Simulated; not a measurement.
## AlGaAs2 (zincblende [001] superlattice) (Pmm2): a band-gap study from PBEsol to G0W0 at the band limit

Aim: a best estimate of the quasiparticle gap of AlGaAs2 (zincblende [001] superlattice) (Pmm2), with each correction and its cost laid out.

Program: an electronic-structure code. Level of theory: density functionals, hybrids, G0W0, plane waves, PAW. Results are calculated unless marked as measured.

Report form: the programs' logs are mostly left out.

The structure was built from a prototype and need not be the compound's stable phase.

### Step 1. Starting point

It takes space group P-4m2 (No. 115, tetragonal). The conventional cell has a = 4.000 Å, b = 4.000 Å, c = 11.315 Å, α = 90.00°, β = 90.00°, γ = 90.00°. Nearest to Ga lie 4 As at 2.45 Å. As has 4 Ga at 2.45 Å nearest. As has 2 Al at 2.45 Å and 2 Ga at 2.45 Å nearest. Al has 4 As at 2.45 Å nearest. Nearest to As lie 4 Al at 2.45 Å. It derives from GaAs. Farther neighbours are not listed. That group holds within 0.01 Å; judged at 0.001 Å it is Pmm2 (No. 25).

The start is a generated structure, not a measured one. The default PAW set here is soft_1. Its files were made with PBE; for other functionals the partial waves and projectors stay those of PBE.

### Step 2. Relaxing the structure

A relaxation at this level of theory: leftover forces would pass straight into the levels.

This step: DFT, PBEsol, plane waves, PAW.

File input.yaml:

```yaml
crystal:
  lattice:
    - [4.0002798379, 0.0, 0.0]
    - [0.0, 4.0002798379, 0.0]
    - [0.0, 0.0, 11.3145044553]
  atoms:
    - { symbol: Ga, position: [0.0, 0.0, 0.0625784391] }
    - { symbol: As, position: [0.5, 0.0, 0.1874215609] }
    - { symbol: Ga, position: [0.5, 0.5, 0.3122646826] }
    - { symbol: As, position: [0.0, 0.5, 0.4371078043] }
    - { symbol: Al, position: [0.0, 0.0, 0.561950926] }
    - { symbol: As, position: [0.5, 0.0, 0.6871078043] }
    - { symbol: Al, position: [0.5, 0.5, 0.8122646826] }
    - { symbol: As, position: [0.0, 0.5, 0.9374215609] }
kpoints:
  mp_grid: { grid: [6, 6, 2] }
hamiltonian:
  xc: pbesol
  pseudopotentials: { kind: paw, paw: { folder: "./paw" } }
scf:
  occupations: { method: fermi_dirac, width: 0.02 }
relax:
  f_tol: 0.015
  max_steps: 100
  cell: {}
```

On the command line:

```console
$ dft run input.yaml --threads 3 --pin off --max-ram 92160MiB --backend cuda --events-out ev --progress --plain --runs-dir out --devices 1 --max-vram 13GiB
```

Wall time 21 s (1 × NVIDIA H100 80GB HBM3 (shared by 6 runs) with 3 threads of AMD EPYC 7R13 (Zen 3), shared host); peak memory 1 GiB; 11 s of CPU time.

The steps of the relaxation:

```
step  energy less that of the first step (eV)  largest force component (eV/Å)  pressure (GPa)  volume (Å³)
   1                                   0.0000                          0.0356            0.38       181.06
   2                                  -0.0014                          0.0064            0.03       181.93
   3                                  -0.0014                          0.0020            0.00       182.03
  4*                                  -0.0016                          0.0020            0.00       182.03
```

Relaxation steps marked * repeat the geometry before them on a plane-wave basis chosen anew for their cell, so energy and pressure can jump there.

Forces are held to the 4 operations that the run works with; a distortion that breaks them can't arise in this run.

```csv
cell as run,before,after,change
a (Å),4.000,4.012,+0.3 %
b (Å),4.000,4.012,+0.3 %
c (Å),11.315,11.308,-0.1 %
volume (Å³/atom),22.63,22.75,+0.5 %
```

### Step 3. PBEsol bands

Levels along a band path, at the cheap level, show where the edges lie and whether the meshes to come will hold them.

File input.yaml:

```yaml
crystal:
  lattice:
    - [4.0121004254, 0.0, 0.0]
    - [0.0, 4.0121774824, 0.0]
    - [0.0, 0.0, 11.3080197639]
  atoms:
    - { symbol: Ga, position: [0.0, 0.0, 0.0626448666] }
    - { symbol: As, position: [0.5, 0.0, 0.1872745596] }
    - { symbol: Ga, position: [0.5, 0.5, 0.3118934675] }
    - { symbol: As, position: [0.0, 0.5, 0.4369768512] }
    - { symbol: Al, position: [0.0, 0.0, 0.5619357869] }
    - { symbol: As, position: [0.5, 0.0, 0.6872607466] }
    - { symbol: Al, position: [0.5, 0.5, 0.8125828688] }
    - { symbol: As, position: [0.0, 0.5, 0.9375483135] }
kpoints:
  mp_grid: { grid: [6, 6, 2] }
  band_path:
    path:
      - [[0.0, 0.0, 0.0], [0.5, 0.0, 0.0], [0.5, 0.5, 0.0], [0.0, 0.5, 0.0], [0.0, 0.0, 0.0], [0.0, 0.0, 0.5], [0.5, 0.0, 0.5], [0.5, 0.5, 0.5], [0.0, 0.5, 0.5], [0.0, 0.0, 0.5]]
      - [[0.5, 0.0, 0.0], [0.5, 0.0, 0.5]]
      - [[0.0, 0.5, 0.0], [0.0, 0.5, 0.5]]
      - [[0.5, 0.5, 0.0], [0.5, 0.5, 0.5]]
    npoints: 10
hamiltonian:
  xc: pbesol
  pseudopotentials: { kind: paw, paw: { folder: "./paw" } }
scf:
  occupations: { method: fermi_dirac, width: 0.02 }
  n_extra_bands: 6
output:
  eigenvalues: true
  forces: true
  stress: true
  write_density: true
  write_potential: true
  elf: true
  volumetric_format: npy
```

Wall time 17 s (1 × NVIDIA H100 80GB HBM3 (shared by 6 runs) with 3 threads); peak memory 1.1 GiB; 9.8 s of CPU time.

Numbers from this step:

| Property | Result |
| --- | --- |
| pressure | -0.004188 GPa |
| filled bands | 46 |
| gap | 1.070 eV |
| valence top at | Γ |
| conduction bottom at | Γ |
| least direct gap | 1.070 eV |

The gap is direct, at Γ.

Electronic bands along the path, in eV, zero at the top of the highest nominally filled band:

```csv
point,band 43,band 44,band 45,band 46,band 47,band 48,band 49,band 50
Γ,-1.52,0.00,0.00,0.00,1.07,1.33,1.80,2.28
halfway,-1.30,-1.28,-1.18,-0.22,1.96,2.35,2.58,3.01
X,-0.98,-0.97,-0.97,-0.96,1.42,1.45,3.04,3.04
halfway,-2.27,-2.26,-1.74,-1.74,2.64,2.65,3.05,3.14
S,-2.42,-2.41,-2.41,-2.41,1.32,1.35,1.88,1.88
halfway,-2.27,-2.26,-1.74,-1.73,2.64,2.65,3.05,3.14
Y,-0.98,-0.97,-0.97,-0.96,1.42,1.45,3.04,3.04
halfway,-1.30,-1.28,-1.18,-0.22,1.96,2.35,2.58,3.01
Γ,-1.52,0.00,0.00,0.00,1.07,1.33,1.80,2.28
halfway,-1.08,-0.66,-0.17,-0.17,1.34,1.69,1.85,2.03
Z,-0.71,-0.71,-0.46,-0.46,1.38,1.70,2.21,2.27
halfway,-0.68,-0.60,-0.54,-0.49,1.63,2.09,2.30,2.44
U,-1.10,-1.06,-1.00,-0.98,2.16,2.22,2.76,2.79
halfway,-1.84,-1.83,-1.80,-1.80,2.11,2.17,2.46,2.49
R,-2.84,-2.81,-2.78,-2.76,2.17,2.40,2.49,2.72
halfway,-1.84,-1.83,-1.80,-1.80,2.11,2.17,2.46,2.49
T,-1.10,-1.06,-1.00,-0.98,2.16,2.22,2.76,2.79
halfway,-0.68,-0.60,-0.54,-0.49,1.63,2.09,2.30,2.44
Z,-0.71,-0.71,-0.46,-0.46,1.38,1.70,2.21,2.27
jump to X,-0.98,-0.97,-0.97,-0.96,1.42,1.45,3.04,3.04
halfway,-1.11,-1.07,-0.99,-0.97,1.75,1.79,2.96,2.97
U,-1.10,-1.06,-1.00,-0.98,2.16,2.22,2.76,2.79
jump to Y,-0.98,-0.97,-0.97,-0.96,1.42,1.45,3.04,3.04
halfway,-1.11,-1.07,-0.99,-0.97,1.75,1.79,2.96,2.97
T,-1.10,-1.06,-1.00,-0.98,2.16,2.22,2.76,2.79
jump to S,-2.42,-2.41,-2.41,-2.41,1.32,1.35,1.88,1.88
```

ELF in the ca plane at fractional y = 0.000, with atoms of Ga and As and Al within 0.2 Å of it. It is the smooth field of the valence electrons, not physical close to the nuclei.

Ten even steps from '0' (0.01) to '9' (0.89), each cell a mean:
```
10002331000001331012564100000122
22124664210000232148987531000022
22358876531000112489987653100012
13688656652000001489865666310000
03676213664100001477521367510000
02675102664100001367510267520000
13677434663100001478742566410000
23478766641000012489986665200001
22236775420000122369997642000012
21013442100001231015875310000122
10102321000001331140342100000122
```
Columns run along c (11.3 Å), rows up along a (4.0 Å). Atoms in or near the plane, at fractional coordinates: Ga at (0.06, 0.00), As at (0.19, 0.50), Al at (0.56, 0.00), As at (0.69, 0.50).

Electrostatic potential energy in the ca plane at fractional y = 0.000, with atoms of Ga and As and Al within 0.2 Å of it. With pseudopotentials it is smooth inside the atoms' cores, unlike the true potential.

Ten even steps from '_' (-9 eV) to '@' (28 eV), each cell a mean:
```
--@@@@##::--==++++++++++++++==::__--**..__--==++++++++++++++==::
..--==::::======++++++++++++==--..______::--====++++++++++++==--
--::::::::....::==++++++++++++==--::::::::....::==++++++++++++==
======--____..__..==++++++++++++======--____..__..==++++++++++++
++++==::__**%%--__--++++++++++++++++==....**%%--__--==++++++++++
++++==....%%@@++__--==++++++++++++++==....%%@@++__--==++++++++++
++====::__--==..__==++++++++++++++====::__--++..__==++++++++++++
==------..______--==++++++++++====------..____..--==++++++++++==
::::::::::----====++++++++++====::____..::----====++++++++++++==
::##%%++..--==++++++++++++++==::__..::__..--==++++++++++++++==--
++@@@@@@::--==++++++++++++++==..__**@@::__--==++++++++++++++==::
```
Columns run along c (11.3 Å; values clipped at the 3rd and 97th percentile), rows up along a (4.0 Å). Atoms in or near the plane, at fractional coordinates: Ga at (0.06, 0.00), As at (0.19, 0.50), Al at (0.56, 0.00), As at (0.69, 0.50).

### Step 4. PBEsol+SOC

The many-body steps leave out spin-orbit coupling, so its effect is taken from a two-component run, with twice the bands.

This step: DFT, PBEsol with spin-orbit coupling, plane waves, PAW.

File input.yaml:

```yaml
crystal:
  lattice:
    - [4.0121004254, 0.0, 0.0]
    - [0.0, 4.0121774824, 0.0]
    - [0.0, 0.0, 11.3080197639]
  atoms:
    - { symbol: Ga, position: [0.0, 0.0, 0.0626448666] }
    - { symbol: As, position: [0.5, 0.0, 0.1872745596] }
    - { symbol: Ga, position: [0.5, 0.5, 0.3118934675] }
    - { symbol: As, position: [0.0, 0.5, 0.4369768512] }
    - { symbol: Al, position: [0.0, 0.0, 0.5619357869] }
    - { symbol: As, position: [0.5, 0.0, 0.6872607466] }
    - { symbol: Al, position: [0.5, 0.5, 0.8125828688] }
    - { symbol: As, position: [0.0, 0.5, 0.9375483135] }
kpoints:
  mp_grid: { grid: [6, 6, 2] }
  band_path:
    path:
      - [0.0, 0.0, 0.0]
      - [0.5, 0.0, 0.0]
      - [0.5, 0.5, 0.0]
      - [0.0, 0.5, 0.0]
      - [0.0, 0.0, 0.5]
      - [0.5, 0.0, 0.5]
      - [0.5, 0.5, 0.5]
      - [0.0, 0.5, 0.5]
    npoints: 1
hamiltonian:
  xc: pbesol
  pseudopotentials: { kind: paw_fr, paw: { folder: "./paw" } }
scf:
  occupations: { method: fermi_dirac, width: 0.02 }
  n_extra_bands: 12
magnetization:
  noncollinear: true
  spin_orbit: true
output:
  eigenvalues: true
  forces: true
  stress: true
```

Wall time 26 s (1 × NVIDIA H100 80GB HBM3 (shared by 6 runs) with 3 threads); peak memory 1.1 GiB; 9.6 s of CPU time.

Numbers from this step:

* pressure: -0.009731 GPa
* gap: 0.9674 eV
* valence top at: Γ
* conduction bottom at: Γ
* least direct gap: 0.9674 eV

The gap stands −0.10 eV against PBEsol.

### Step 5. HSE06

The screened hybrid is the usual rung above semilocal functionals: a quarter of exact exchange, cut off beyond a few ångström.

This step: DFT, HSE06, plane waves, PAW.

input.yaml: that of step 4 with these lines changed.

```diff
@@ -15,3 +15,3 @@
 kpoints:
-  mp_grid: { grid: [6, 6, 2] }
+  mp_grid: { grid: [4, 4, 2] }
   band_path:
@@ -28,13 +28,8 @@
 hamiltonian:
-  xc: pbesol
-  pseudopotentials: { kind: paw_fr, paw: { folder: "./paw" } }
+  xc: hse06
+  pseudopotentials: { kind: paw, paw: { folder: "./paw" } }
 scf:
-  occupations: { method: fermi_dirac, width: 0.02 }
-  n_extra_bands: 12
-magnetization:
-  noncollinear: true
-  spin_orbit: true
+  occupations: { method: fixed }
+  n_extra_bands: 6
 output:
   eigenvalues: true
-  forces: true
-  stress: true
```

Run time: 52 s. Hardware: 1 × NVIDIA H100 80GB HBM3 (shared by 6 runs) with 3 threads; peak memory 1.5 GiB; 45 s of CPU time.

Numbers from this step:

```yaml
gap: 1.981 eV
valence_top_at: Γ
conduction_bottom_at: Γ
least_direct_gap: 1.981 eV
```

The gap stands +0.91 eV against PBEsol.

### Step 6. G0W0, 4×4×2 mesh, 137 empty bands, screening to 48 eV

Now the one-shot GW correction: screening in the RPA, then the self-energy of the levels asked for.

This step: G0W0 on PBEsol, plane waves, PAW.

input.yaml: that of step 5 with these lines changed.

```diff
@@ -16,15 +16,4 @@
   mp_grid: { grid: [4, 4, 2] }
-  band_path:
-    path:
-      - [0.0, 0.0, 0.0]
-      - [0.5, 0.0, 0.0]
-      - [0.5, 0.5, 0.0]
-      - [0.0, 0.5, 0.0]
-      - [0.0, 0.0, 0.5]
-      - [0.5, 0.0, 0.5]
-      - [0.5, 0.5, 0.5]
-      - [0.0, 0.5, 0.5]
-    npoints: 1
 hamiltonian:
-  xc: hse06
+  xc: pbesol
   pseudopotentials: { kind: paw, paw: { folder: "./paw" } }
@@ -32,4 +21,7 @@
   occupations: { method: fixed }
-  n_extra_bands: 6
-output:
-  eigenvalues: true
+gw:
+  n_empty_bands: 137
+  ecut_chi: 48
+  qp_bands: [v2, c2]
+  qp_kpoints: band_edges
+  screening: { model: contour_deformation }
```

Wall time 27 s (1 × NVIDIA H100 80GB HBM3 (shared by 6 runs) with 3 threads); peak memory 1.4 GiB; 15 s of CPU time.

This step gave:

```
bands summed                                 : 183
RPA ε∞ on this mesh (eigenvalues)            : 17.53, 20.25, 20.25
plane waves in the screening matrix          : 145
G0W0 gap on the mesh                         : 1.580 eV
k of the valence top                         : 0, 0, 0
k of the conduction bottom                   : -0.5, -0.5, 0
starting gap on the mesh                     : 1.064 eV
least direct G0W0 gap on the computed points : 1.626 eV
```

The gap on the mesh goes from 1.06 eV to 1.58 eV, a correction of +0.52 eV, though a band edge has moved to another state.

### Step 7. G0W0, 4×4×2 mesh, 543 empty bands, screening to 120 eV

Bands and screening cutoff are moved together, since each hides the error of the other.

input.yaml: that of step 6 with these lines changed.

```diff
@@ -22,4 +22,4 @@
 gw:
-  n_empty_bands: 137
-  ecut_chi: 48
+  n_empty_bands: 543
+  ecut_chi: 120.0
   qp_bands: [v2, c2]
```

The job ended after 43 s (1 × NVIDIA H100 80GB HBM3 (shared by 6 runs) with 3 threads; peak memory 2.6 GiB).

Numbers from this step:

* bands summed: 589
* RPA ε∞ on this mesh (eigenvalues): 17.17, 19.80, 19.80
* plane waves in the screening matrix: 529
* q-points in the mesh: 32
* G0W0 gap on the mesh: 1.859 eV
* k of the valence top: 0, 0, 0
* k of the conduction bottom: -0.5, -0.5, 0
* starting gap on the mesh: 1.064 eV
* Z at the valence top: 0.7610
* Z at the conduction bottom: 0.7806
* least direct G0W0 gap on the computed points: 1.901 eV

Against the run with 4×4×2 mesh, 137 empty bands, screening to 48 eV, the gap moves by +0.28 eV.

Limits: finite bands, cutoff and mesh; no spin-orbit coupling; coarse k mesh. v1 is the top filled band, c1 the lowest empty one. The levels before and after the correction (eV, zero at the valence-band top of each column):

|  | conduction bottom | valence top |
| --- | --- | --- |
| Kohn-Sham | 1.06 | 0.00 |
| G0W0 | 1.86 | 0.00 |

```csv
,level,occupation,energy (eV)
Kohn-Sham,Γ v2-v1,2,0.000
Kohn-Sham,Γ c1,0,1.064
Kohn-Sham,Γ c2,0,1.320
Kohn-Sham,(-0.5 -0.5 0) v2-v1,2,-2.417
Kohn-Sham,(-0.5 -0.5 0) c1,0,1.307
Kohn-Sham,(-0.5 -0.5 0) c2,0,1.342
G0W0,Γ v2-v1,2,0.000
G0W0,Γ c1,0,1.947
G0W0,Γ c2,0,1.901
G0W0,(-0.5 -0.5 0) v2-v1,2,-2.488
G0W0,(-0.5 -0.5 0) c1,0,1.859
G0W0,(-0.5 -0.5 0) c2,0,1.892
```

The parts of the quasiparticle energy at the two band edges (eV; QP = start + Σx + Σc − Vxc):

```csv
run,edge,start,Σx,Σc,Vxc,Z,QP
183 bands,valence top,6.86,-16.41,1.70,-14.72,0.77,6.86
183 bands,conduction bottom,8.16,-6.07,-3.48,-9.83,0.78,8.44
589 bands,valence top,6.86,-16.41,1.20,-14.72,0.76,6.37
589 bands,conduction bottom,8.16,-6.07,-3.70,-9.83,0.78,8.23
```

 Where G0W0 reorders the edges (183 bands and 589 bands), the two states listed lie further apart at the start than the starting gap.

### Step 8. The ladder

Times are wall times on 1 × NVIDIA H100 80GB HBM3 (shared by 6 runs) with 3 threads of AMD EPYC 7R13 (Zen 3), shared host, good to a factor of about two. G0W0 rows are gaps on the mesh, lowered by the amount that the mesh misses the start's edges, a rough step that assumes the same correction there.

```csv
level,gap (eV),least direct gap (eV),time
PBEsol,1.07,1.07,17 s
PBEsol+SOC,0.97,0.97,26 s
HSE06,1.98,1.98,52 s
G0W0@PBEsol (137 empty bands),1.58,-,27 s
G0W0@PBEsol (543 empty bands),1.86,-,43 s
```

### Step 9. Adding up the best estimate

```csv
term,eV,running total (eV)
"G0W0 on the mesh, top rung",1.859,1.859
"to the limit, by a line in one over the bands through the two top rungs",+0.126,1.984
"spin-orbit change, from PBEsol",−0.102,1.882
```

### Step 10. What came out

```json
{
  "PBEsol gap": "1.07 eV, direct",
  "HSE06": "1.98 eV",
  "G0W0, top rung on the mesh": "1.86 eV",
  "best estimate, G0W0@PBEsol with spin-orbit change": "1.88 eV",
  "GW settings of the top rung": "4×4×2 mesh, 543 empty bands, screening to 120 eV",
  "known limits": "one-shot GW, static lattice; one k mesh, untested; coarse k mesh"
}
```

**Reading.** The best estimate for G0W0@PBEsol is 1.88 eV, direct by PBEsol+SOC, against 0.97 eV at the start (both with spin-orbit coupling). The limit rests on the two highest rungs, unchecked by another pair. Among the functionals HSE06 comes nearest: −0.003 eV from the estimate without its spin-orbit term (1.98 eV). G0W0 reorders the edges: the states that bound its gap lie 1.31 eV apart at the start, not 1.06 eV. All runs took 3.1 min, 38 % of it in G0W0. The 4×4×2 mesh is coarse for this cell (its supercell is 16 Å along the shortest edge). The RPA ε∞ on it, from the PBEsol start, is 17.17 and 19.80; such meshes misread the long-range screening, most where the gap is narrow.

[Paths, hosts, dates, memory and timing lines, banners, echoed tables and standing remarks are left out of the program output.]

[Logs are printed without paths, hosts, clocks, repeated set-up lines and the standing remarks that a program may print on its own settings, such as how far it seeks lower states.]

[Runs of the session that timed out or met a known fault of the program may be left out.]

[Cells called generated may have been cut or substituted from an entry of the Crystallography Open Database or the Materials Project.]

[Hosts, paths, dates, database ids (printed as entryN), source tags and the programs' standing remarks are cut or masked in the printed files.]
